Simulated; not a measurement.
# A vacancy of S at several sites of Janus WSSe antidot lattice, bare edges, S on Se sites (204 atoms)

Aim: make a vacancy of S at several sites of Janus WSSe antidot lattice, bare edges, S on Se sites (204 atoms), relax each, and compare their energies.

Program: an electronic-structure code. Level of theory: Kohn-Sham DFT, PBE, PAW (set soft_2, large core), plane waves. Results are calculated unless marked as measured.

## (1) Set-up

The cell holds 204 atoms: 68 W, 90 S and 46 Se. Cell: a = 25.760 Å, b = 27.886 Å, c = 13.230 Å, α = 90.0°, β = 90.0°, γ = 90.0°. It derives from WSeS (Janus WSSe). Janus WSSe (a = 3.22 Å), rectangular cell with x along the zigzag direction; 8 x 5 cells with a hole of radius 6 Å, 10 Å of vacuum, 22 of 68 Se replaced by S at random; not relaxed, displaced by a Gaussian of 0.02 Å. Vacuum lies along c.

Limits known from the start: Only the Γ point is sampled, in a cell whose shortest periodic width is 26 Å. The levels lack spin–orbit coupling, which is large for the heavy elements here.

## (2) Single point at the start

The forces at the start show how far the geometry lies from a minimum of this functional.

Input file input.yaml:

```yaml
crystal:
  lattice:
    - [25.76, 0.0, 0.0]
    - [0.0, 27.88602, 0.0]
    - [0.0, 0.0, 13.23]
  atoms:
    - { symbol: W, position: [0.00023, 0.06904, 0.50545] }
    - { symbol: S, position: [0.06285, 0.03264, 0.62374] }
    - { symbol: Se, position: [0.06236, 0.03384, 0.37858] }
    - { symbol: W, position: [0.06378, 0.16706, 0.50548] }
    - { symbol: S, position: [0.99906, 0.1335, 0.62348] }
    - { symbol: Se, position: [0.00043, 0.13439, 0.37967] }
    - { symbol: W, position: [0.00123, 0.26627, 0.5042] }
    - { symbol: S, position: [0.06332, 0.23332, 0.62226] }
    - { symbol: Se, position: [0.06257, 0.23302, 0.37975] }
    - { symbol: W, position: [0.06291, 0.36598, 0.50545] }
    - { symbol: S, position: [0.99974, 0.33424, 0.61953] }
    - { symbol: Se, position: [0.99905, 0.33217, 0.3793] }
    - { symbol: W, position: [0.00102, 0.46724, 0.50898] }
    - { symbol: S, position: [0.06282, 0.43346, 0.62282] }
    - { symbol: S, position: [0.06317, 0.43299, 0.37892] }
    - { symbol: W, position: [0.06382, 0.5649, 0.50714] }
    - { symbol: S, position: [0.00033, 0.53302, 0.62161] }
    - { symbol: S, position: [0.00055, 0.53402, 0.37634] }
    - { symbol: W, position: [0.99958, 0.66483, 0.50628] }
    - { symbol: S, position: [0.06254, 0.63368, 0.62186] }
    - { symbol: Se, position: [0.06272, 0.63155, 0.37845] }
    - { symbol: W, position: [0.06304, 0.76755, 0.50846] }
    - { symbol: S, position: [0.99977, 0.73247, 0.61961] }
    - { symbol: Se, position: [8.0e-05, 0.73311, 0.37679] }
    - { symbol: W, position: [0.99981, 0.86588, 0.50767] }
    - { symbol: S, position: [0.0618, 0.83485, 0.62109] }
    - { symbol: S, position: [0.06015, 0.83321, 0.37707] }
    - { symbol: W, position: [0.06326, 0.96732, 0.50834] }
    - { symbol: S, position: [0.99951, 0.93293, 0.62116] }
    - { symbol: S, position: [0.9997, 0.93321, 0.37639] }
    - { symbol: W, position: [0.12367, 0.06692, 0.50524] }
    - { symbol: S, position: [0.18828, 0.03301, 0.62225] }
    [... 166 atom lines left out ...]
    - { symbol: W, position: [0.87454, 0.86787, 0.50743] }
    - { symbol: S, position: [0.93695, 0.83271, 0.62041] }
    - { symbol: Se, position: [0.93725, 0.83328, 0.37582] }
    - { symbol: W, position: [0.93761, 0.96554, 0.50848] }
    - { symbol: S, position: [0.87517, 0.9336, 0.62151] }
    - { symbol: S, position: [0.87441, 0.93483, 0.37731] }
magnetization:
  spin_polarized: true
kpoints:
  mp_grid: { grid: [1, 1, 1] }
hamiltonian:
  xc: pbe
  pseudopotentials: { kind: paw, core: large }
scf:
  occupations: { method: fermi_dirac, width: 0.05 }
  lower_state_search: "off"
output:
  forces: true
```

Run with:

```bash
> dft run input.yaml --threads 32 --pin off --max-ram 143360MiB --backend cuda --events-out ev --progress --plain --runs-dir out
```

The log of the run:

```text
[...]
Pseudopotentials: kind: paw
Pseudopotential: W, paw, valence charge 14, recommended cutoff 420 eV (normal), W.paw
Pseudopotential: S, paw, valence charge 6, recommended cutoff 420 eV (normal), S.paw
Pseudopotential: Se, paw, valence charge 6, recommended cutoff 420 eV (normal), Se.paw#standard-large-core
[...]
Crystal: 204 atoms, lattice volume = 9503.689 Å³
Basis set: ecut = 420 eV, 185735 PW (Γ), exchange–correlation on 360×384×180 points (8 copies of the dense FFT grid, shifted against one another)
Bands: 1094, of which v1, the nominal top of the filled ones, is band 884 counted from 1 (883 counted from 0)
Symmetry: 1 space group operations
Space group: P1 (ITA 1), of the structure as read, at distance tolerance 2.1e-4 Å
Magnetic group: BNS 1.1 (UNI 1), of the structure as read, at distance tolerance 2.1e-4 Å
k-points: 1
[... 7 lines on functional and potentials left out ...]
Initial density: superposition of atomic densities (neutral atoms: chi_scale 0, normalization atom)
Starting moments: Σ|m| = 10.8 μB on 18 of 204 sites
Initial wavefunctions: pseudopotential atomic-orbital guess
[...]
SCF iter   1: F=—  HF=-906098.125877 eV  |F-HF|=—  |Δ(HF+E_count)|=         —  Δρ=1.52e-2 (↑1.52e-2 ↓1.50e-2)  dr2=1.47e2  dr2_m=1.12e0  M=1.201 μB ∫|m|=3.171 μB  β_m=0.30  ethr=3.10e-3  ⟨swp⟩=8.5  Hψ=10560  notcnv=0  defer=15
preconditioner: auto → LDOS  [metal: Δε(μ)=0.022 eV  Ē_g=8.271 eV  σ=0.050 eV  W_gap=0.11  n_scr=1418 (ndim 8)  ℏωp=13.3 eV  f_vac=0.538  D(μ)=16.91/eV (n_scr^D=30)]
spin=Collinear: LDOS preconditioning applied to the charge; magnetization (m = ρ↑ − ρ↓) channel mixes plain (no charge-response kernel on spin).
SCF iter   2: F=—  HF=-906071.163374 eV  |F-HF|=—  |Δ(HF+E_count)|=    2.70e1  Δρ=8.76e-3 (↑8.76e-3 ↓8.76e-3)  dr2=4.07e1  dr2_m=5.37e-1  M=1.691 μB ∫|m|=3.285 μB  β_m=0.30  ethr=3.10e-3  ⟨swp⟩=3.0  Hψ=3724  notcnv=0  defer=286
[...]
SCF iter   8: F=—  HF=-906065.365061 eV  |F-HF|=—  |Δ(HF+E_count)|=   2.44e-2  Δρ=5.17e-4 (↑5.17e-4 ↓4.69e-4)  dr2=1.32e-2  dr2_m=1.89e-2  M=1.835 μB ∫|m|=2.735 μB  β_m=0.30  ethr=2.73e-6  ⟨swp⟩=3.0  Hψ=3095  notcnv=0  defer=337
Mixer restart at iter 8: flushing history
spin-set hold released at iteration 8 (site moments contracting): the magnetisation degrees of freedom join the quasi-Newton model from the next iteration; the mixer history was flushed
SCF iter   9: F=—  HF=-906065.378550 eV  |F-HF|=—  |Δ(HF+E_count)|=   1.35e-2  Δρ=4.16e-4 (↑4.16e-4 ↓3.80e-4)  dr2=8.83e-3  dr2_m=1.25e-2  M=1.885 μB ∫|m|=2.764 μB  β_m=0.55  ethr=7.46e-7  ⟨swp⟩=3.0  Hψ=3797  notcnv=0  defer=337
SCF iter  10: F=—  HF=-906065.402311 eV  |F-HF|=—  |Δ(HF+E_count)|=   2.38e-2  Δρ=3.02e-4 (↑3.02e-4 ↓2.93e-4)  dr2=2.10e-2  dr2_m=6.32e-3  M=1.972 μB ∫|m|=2.844 μB  β_m=0.66  ethr=5.00e-7  ⟨swp⟩=3.0  Hψ=4169  notcnv=0  defer=337
SCF iter  11: F=—  HF=-906065.427720 eV  |F-HF|=—  |Δ(HF+E_count)|=   2.54e-2  Δρ=1.76e-4 (↑1.66e-4 ↓1.76e-4)  dr2=5.12e-3  dr2_m=2.13e-3  M=2.139 μB ∫|m|=3.146 μB  β_m=0.83  ethr=5.00e-7  ⟨swp⟩=3.5  Hψ=4340  notcnv=0  defer=337
SCF iter  12: F=—  HF=-906065.434983 eV  |F-HF|=—  |Δ(HF+E_count)|=   7.26e-3  Δρ=2.01e-4 (↑2.01e-4 ↓1.99e-4)  dr2=4.44e-2  dr2_m=1.04e-3  M=2.224 μB ∫|m|=3.346 μB  β_m=0.35  ethr=2.90e-7  ⟨swp⟩=3.0  Hψ=4604  notcnv=0  defer=337  recentre
[...]
SCF 1 converged in 34 iterations: F = -906065.442589 eV  dr2 = 2.16e-8
[...]
SCF converged after 34 iterations
[...]
Free energy (F): -906065.442589 eV
Harris-Foulkes:  -906065.442589 eV  (|F-HF|=1.87e-8)
Internal energy: -906065.283195 eV  (E = F + TS)
E sigma→0 (E₀):  -906065.362892 eV
Entropy (-TS):   -0.159395 eV (-0.781 meV/atom)
Fermi energy:    1.439252 eV
--- Per-component energies (eV) ---
[...]
Σ components = -906065.442589   (vs F -906065.442589, Δ=0.00e0)
--- Forces (eV/Å), atoms counted from 1 ---
[... 204 lines of forces left out ...]
  max |Σ_I F_I| component: 4.74e-5 eV/Å
```

Run time: 14 s. Hardware: 1 × NVIDIA GB200 with 32 threads of Arm Neoverse V2, shared host; peak memory 2.8 GiB; 36 s of CPU time.

The column dr2 measures how far the density is from self-consistency, as an energy; F and HF (Harris–Foulkes) agree once it is small.

The program notes that potentials were chosen by core size.

The r.m.s. force at the start is 0.75 eV/Å.

## (3) Relaxation

The atoms are relaxed in the fixed cell, aiming at the force tolerance of the input.

Input file input.yaml:

```yaml
crystal:
  lattice:
    - [25.76, 0.0, 0.0]
    - [0.0, 27.88602, 0.0]
    - [0.0, 0.0, 13.23]
  atoms:
    [... the 204 atom lines of step 2 ...]
magnetization:
  spin_polarized: true
kpoints:
  mp_grid: { grid: [1, 1, 1] }
hamiltonian:
  xc: pbe
  pseudopotentials: { kind: paw, core: large }
scf:
  occupations: { method: fermi_dirac, width: 0.05 }
  lower_state_search: "off"
output:
  forces: true
relax:
  f_tol: 0.05
  max_steps: 120
```

The log of the run:

```text
[...]
Crystal: 204 atoms, lattice volume = 9503.689 Å³
Basis set: ecut = 420 eV, 185735 PW (Γ), exchange–correlation on 360×384×180 points (8 copies of the dense FFT grid, shifted against one another)
Bands: 1094, of which v1, the nominal top of the filled ones, is band 884 counted from 1 (883 counted from 0)
Symmetry: 1 space group operations
[...]
k-points: 1
[...]
Starting moments: Σ|m| = 10.8 μB on 18 of 204 sites
[...]
SCF iter   1: F=—  HF=-906098.125955 eV  |F-HF|=—  |Δ(HF+E_count)|=         —  Δρ=1.52e-2 (↑1.52e-2 ↓1.50e-2)  dr2=1.47e2  dr2_m=1.12e0  M=1.201 μB ∫|m|=3.171 μB  β_m=0.30  ethr=3.10e-3  ⟨swp⟩=8.5  Hψ=10560  notcnv=0  defer=15
[...]
SCF iter   2: F=—  HF=-906071.163365 eV  |F-HF|=—  |Δ(HF+E_count)|=    2.70e1  Δρ=8.76e-3 (↑8.76e-3 ↓8.76e-3)  dr2=4.07e1  dr2_m=5.37e-1  M=1.691 μB ∫|m|=3.285 μB  β_m=0.30  ethr=3.10e-3  ⟨swp⟩=3.0  Hψ=3724  notcnv=0  defer=286
[...]
SCF iter   8: F=—  HF=-906065.371229 eV  |F-HF|=—  |Δ(HF+E_count)|=   3.06e-2  Δρ=5.18e-4 (↑5.18e-4 ↓4.68e-4)  dr2=1.29e-2  dr2_m=1.89e-2  M=1.835 μB ∫|m|=2.736 μB  β_m=0.30  ethr=2.73e-6  ⟨swp⟩=2.0  Hψ=2985  notcnv=0  defer=337
[...]
SCF iter   9: F=—  HF=-906065.386812 eV  |F-HF|=—  |Δ(HF+E_count)|=   1.56e-2  Δρ=4.15e-4 (↑4.15e-4 ↓3.81e-4)  dr2=8.39e-3  dr2_m=1.25e-2  M=1.885 μB ∫|m|=2.763 μB  β_m=0.56  ethr=7.29e-7  ⟨swp⟩=3.0  Hψ=3514  notcnv=0  defer=337
[...]
SCF iter  22: F=-906065.442582 eV  HF=-906065.442585 eV  |F-HF|=3.06e-6  |Δ(HF+E_count)|=   4.06e-6  Δρ=4.02e-6 (↑4.02e-6 ↓3.58e-6)  dr2=5.50e-6  dr2_m=9.53e-7  M=2.383 μB ∫|m|=3.807 μB  ethr=3.03e-10  ⟨swp⟩=1.0  Hψ=5843  notcnv=0
SCF 1 converged in 22 iterations: F = -906065.442582 eV  dr2 = 5.50e-6
[...]
relax step   1: F+E_penalty+E_count = -906065.44258228 eV  Δ(F+E_penalty+E_count) = +0.000e0 eV  max|allowed force component| = 3.147e0 eV/Å  Δτ_max = 0.0000 Å  (22 SCF iters, dr2 threshold 6.25e-5 eV, accepted)
[... from here on, the SCF cycles and remarks between the steps are left out ...]
relax step   2: F+E_penalty+E_count = -906073.47134209 eV  Δ(F+E_penalty+E_count) = -8.029e0 eV  max|allowed force component| = 7.789e-1 eV/Å  Δτ_max = 0.1965 Å  (17 SCF iters, dr2 threshold 1.00e-4 eV, accepted)
relax step   3: F+E_penalty+E_count = -906074.36901359 eV  Δ(F+E_penalty+E_count) = -8.977e-1 eV  max|allowed force component| = 6.446e-1 eV/Å  Δτ_max = 0.1693 Å  (19 SCF iters, dr2 threshold 3.79e-5 eV, accepted)
relax step   4: F+E_penalty+E_count = -906074.82411624 eV  Δ(F+E_penalty+E_count) = -4.551e-1 eV  max|allowed force component| = 2.714e-1 eV/Å  Δτ_max = 0.1938 Å  (18 SCF iters, dr2 threshold 2.60e-5 eV, accepted)
relax step   5: F+E_penalty+E_count = -906074.86509352 eV  Δ(F+E_penalty+E_count) = -4.098e-2 eV  max|allowed force component| = 1.674e-1 eV/Å  Δτ_max = 0.1400 Å  (16 SCF iters, dr2 threshold 1.31e-5 eV, accepted)
relax step   6: F+E_penalty+E_count = -906074.88818476 eV  Δ(F+E_penalty+E_count) = -2.309e-2 eV  max|allowed force component| = 1.348e-1 eV/Å  Δτ_max = 0.0413 Å  (17 SCF iters, dr2 threshold 4.97e-6 eV, accepted)
relax step   7: F+E_penalty+E_count = -906074.89290273 eV  Δ(F+E_penalty+E_count) = -4.718e-3 eV  max|allowed force component| = 3.867e-2 eV/Å  Δτ_max = 0.0333 Å  (15 SCF iters, dr2 threshold 6.91e-6 eV, accepted)
relax step   8: F+E_penalty+E_count = -906074.89290344 eV  Δ(F+E_penalty+E_count) = -7.085e-7 eV  max|allowed force component| = 3.871e-2 eV/Å  Δτ_max = 0.0000 Å  (7 SCF iters, accepted)
SCF converged after 7 iterations
[...]
Free energy (F): -906074.892903 eV
[...]
Internal energy: -906074.616506 eV  (E = F + TS)
E sigma→0 (E₀):  -906074.754705 eV
Entropy (-TS):   -0.276397 eV (-1.355 meV/atom)
Fermi energy:    1.449908 eV
[...]
Σ components = -906074.892903   (vs F -906074.892903, Δ=0.00e0)
--- Forces (eV/Å), atoms counted from 1 ---
[... 204 lines of forces left out ...]
  max |Σ_I F_I| component: 7.12e-5 eV/Å
--- Relaxed structure (8 steps of the walk, 8 accepted, 0 SCFs on fresh bases) ---
  F+E_penalty+E_count = -906074.89290344 eV   max|allowed force component| = 3.871e-2 eV/Å
  atoms:
[... 204 atom lines left out ...]
```

Run time: 56 s. Hardware: 1 × NVIDIA GB200 with 32 threads; peak memory 3.1 GiB; 3 min of CPU time.

The program notes that starting moments were not kept.

The relaxation converged after 8 steps, 9.45 eV below its start, with a largest force component of 0.039 eV/Å.

[end of part 1 of 3]

[Logs are printed without paths, hosts, clocks, repeated set-up lines and the standing remarks that a program may print on its own settings, such as how far it seeks lower states.]

[Hosts, paths, dates, database ids (printed as entryN), source tags and the programs' standing remarks are cut or masked in the printed files.]
